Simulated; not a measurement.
Consider VS2 (1T sheet).

The cell holds 3 atoms: 1 V and 2 S. Its edges and angles: a = 3.098 Å, b = 3.098 Å, c = 29.382 Å, α = 90.0°, β = 90.0°, γ = 120.0°. Vacuum lies along c.

```
V S
1.0
     0.00000    2.19069    2.19069
     2.19069   -2.19069    0.00000
    16.96352   16.96352  -16.96352
V S
1 2
Direct
  0.00000 0.00000 0.31977
  0.33333 0.66667 0.36939
  0.66667 0.33333 0.27015
```

The structure was relaxed with LDA. The structure was generated from a model, not taken from a measurement. The runs that relaxed it are not among those shown. The program's search for lower electronic states was switched off, so nothing shows that the state found is the lowest. PAW set soft_2, made with PBE.

A constrained-RPA run (non-magnetic LDA; V d + anion p, bands v7 to c4, 6×6×1 mesh, medium accuracy) builds 11 functions on bands 10 eV wide, with 13.0 electrons in the window. The bare on-site interaction is 18.0 eV and the bare J 0.61 eV.

Q: Estimate U, U′ and J.

On the V d shell, U = 9.04 eV (50 % of the bare value), U′ = 8.03 eV, J = 0.49 eV.

The parent state is non-magnetic and the interaction static (zero frequency); U depends on the window and the orbitals, so it belongs to this model alone. A window that holds the anion p bands defines a model with explicit ligands; its U belongs to that model and is not the U of DFT+U.

Cost of the run (SCF and constrained RPA, LDA, VS2, 3 atoms, k-mesh 9×9×1, cutoff 420 eV, screening k-mesh 6×6×1): 2.7 min of wall time on 8 threads of Arm Neoverse V2, shared host.

[Paths, hosts, dates, memory and timing lines, banners, echoed tables and standing remarks are left out of the program output.]

[Logs are printed without paths, hosts, clocks, repeated set-up lines and the standing remarks that a program may print on its own settings, such as how far it seeks lower states.]

[Runs of the session that timed out or met a known fault of the program may be left out.]

[Hosts, paths, dates, database ids (printed as entryN), source tags and the programs' standing remarks are cut or masked in the printed files.]
